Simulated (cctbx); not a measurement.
**Diagnosing a refinement**

Cell a = 8.5010 Å, b = 8.5010 Å, c = 8.5010 Å, α = 90.00°, β = 90.00°, γ = 90.00°; space group Pm-3m (no. 221).

The data are simulated with cctbx, not measured: Cu Kα, λ = 1.54184 Å, to d = 0.8 Å, 50 % of the full sphere, strongest reflection 40000 counts, noise from counting, a 6 % proportional error and a noise floor of 2 counts (s.d.); no absorption.

An anisotropic refinement with weights 1/σ² prints:

```text
Rint 0.048, 163 unique reflections to 0.81 A
cycle     R1     wR2    GooF  max shift (A)
   1  0.4669  0.8082  38.838   0.01240
   3  0.2574  0.5170  24.841   0.00011
final R1 0.2573 wR2 0.5170 GooF 24.841  parameters 14  data/parameter 11.6
atom        x        y        z      Ueq    occ   su(xyz)  su(Uiso or U11)
Hg1    0.50000  0.50000  0.50000  -0.0137  1.000  0.00000  0.0035  NPD
Zn1    0.73456  0.73456  0.50000  -0.0101  1.000  0.00070  0.0039  NPD
Ca1    0.65476  0.65476  0.00000  -0.0278  1.000  0.00075  0.0035  NPD
Zn2    0.85030  0.85030  0.85030  -0.0115  1.000  0.00067  0.0037  NPD
Zn3    0.50000  0.00000  0.00000   0.0185  1.000  0.00000  0.0181
difference map: max 91.30 min -6.38 rms 5.13
Q1    0.5000  0.5000  0.5000    1   99.02  0.00 A from Hg1
Q2    0.0000  0.3407  0.3407   12   45.98  0.05 A from Ca1
Q3    0.1561  0.1561  0.1561    8   36.60  0.09 A from Zn2
Q4    0.2676  0.2676  0.5000   12   25.98  0.03 A from Zn1
Q5    0.0000  0.0000  0.5000    3   18.78  0.00 A from Zn3
Q6    0.0000  0.0000  0.0000    1    4.00  2.20 A from Zn2
```

Q: Accept it or mend it, and why?

Mend it. The fault: elements exchanged: Zn3 is Ca and Ca1 is Zn. Against the right model at the same level, R1 goes from 0.0095 to 0.2573 and GooF from 0.95 to 24.84, U of Zn1 shrinks from 0.0112 to -0.0101 Å², U of Ca1 shrinks from 0.0084 to -0.0278 Å², U of Hg1 shrinks from 0.0073 to -0.0137 Å², the top difference peak, 99.0 e/Å³, lies on Hg1 and Hg1, Zn1, Ca1 and Zn2 go non-positive-definite. Zn3 has 10 electrons too many and its U swells to shed them, as expected; Ca1 has 10 electrons too few and its U shrinks to make up, as expected.

The compound is Ca3Zn32Hg. The right model at the same level gives:

```text
Rint 0.048, 163 unique reflections to 0.81 A
cycle     R1     wR2    GooF  max shift (A)
   1  0.0115  0.0316   1.518   0.00025
   2  0.0095  0.0198   0.952   0.00000
final R1 0.0095 wR2 0.0198 GooF 0.952  parameters 14  data/parameter 11.6
atom        x        y        z      Ueq    occ   su(xyz)  su(Uiso or U11)
Hg1    0.50000  0.50000  0.50000   0.0073  1.000  0.00000  0.0001
Zn1    0.73409  0.73409  0.50000   0.0112  1.000  0.00003  0.0001
Zn2    0.65573  0.65573  0.00000   0.0084  1.000  0.00002  0.0001
Zn3    0.84949  0.84949  0.84949   0.0078  1.000  0.00002  0.0001
Ca1    0.50000  0.00000  0.00000   0.0141  1.000  0.00000  0.0004
difference map: max 0.46 min -0.37 rms 0.09
Q1    0.0603  0.0603  0.0603    8    0.48  1.33 A from Zn3
Q2    0.4186  0.4186  0.4186    8    0.40  1.20 A from Hg1
Q3    0.1994  0.1994  0.4283   24    0.34  1.01 A from Zn1
Q4    0.0000  0.0000  0.4030    6    0.34  0.82 A from Ca1
Q5    0.0563  0.1539  0.1539   24    0.30  0.80 A from Zn3
Q6    0.2706  0.5000  0.5000    6    0.24  1.95 A from Hg1
```

This is a model crystal, built by substitution and not relaxed, with assumed displacement parameters.

Wall times of the underlying runs (cctbx, Ca3Zn32Hg), all on 1 thread of Arm Neoverse V2, shared host:

| run | wall time |
| --- | --- |
| refinement | 0.33 s |
| refinement (altered settings) | 0.4 s |

[Middle refinement cycles are left out of these outputs.]

[Logs are printed without paths, hosts, clocks, repeated set-up lines and the standing remarks that a program may print on its own settings, such as how far it seeks lower states.]
